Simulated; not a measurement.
GaAs wire along [111], 14 atoms a period, H-terminated: electronic bands.

Method: DFT PBE, plane waves, PAW; bands of a perfect wire; PAW set soft_1. Settings: cutoff 420 eV, 1×1×9 k-mesh, Fermi-Dirac occupations, smearing width 0.05 eV, PAW set soft 1. The program's warnings: xc potential rough in thin density.

Electronic bands along the path, in eV, zero at the Fermi level; v1 is the highest filled band, c1 the lowest empty one:

```tsv
point	v4	v3	v2	v1	c1	c2	c3	c4
Γ	-2.19	-1.82	-1.82	-1.61	1.73	2.19	2.19	2.24
halfway	-2.10	-1.81	-1.81	-1.81	1.68	1.98	1.98	2.29
Z	-2.05	-2.05	-1.79	-1.79	1.65	1.96	1.96	2.00
```

Question: Read off the main features.

The 214 valence electrons fill 107 bands exactly, which allows a gap. The path shows an indirect gap of 3.26 eV (valence top at Γ, conduction bottom between Γ and Z). The least direct gap is 3.34 eV.

Run time: 12 min on 4 threads of Arm Neoverse V1, shared host (SCF, bands and DOS, PBE, Ga7As7H18, 32 atoms, k-mesh 1×1×9, cutoff 420 eV).

[Logs are printed without paths, hosts, clocks, repeated set-up lines and the standing remarks that a program may print on its own settings, such as how far it seeks lower states.]

[Hosts, paths, dates, database ids (printed as entryN), source tags and the programs' standing remarks are cut or masked in the printed files.]
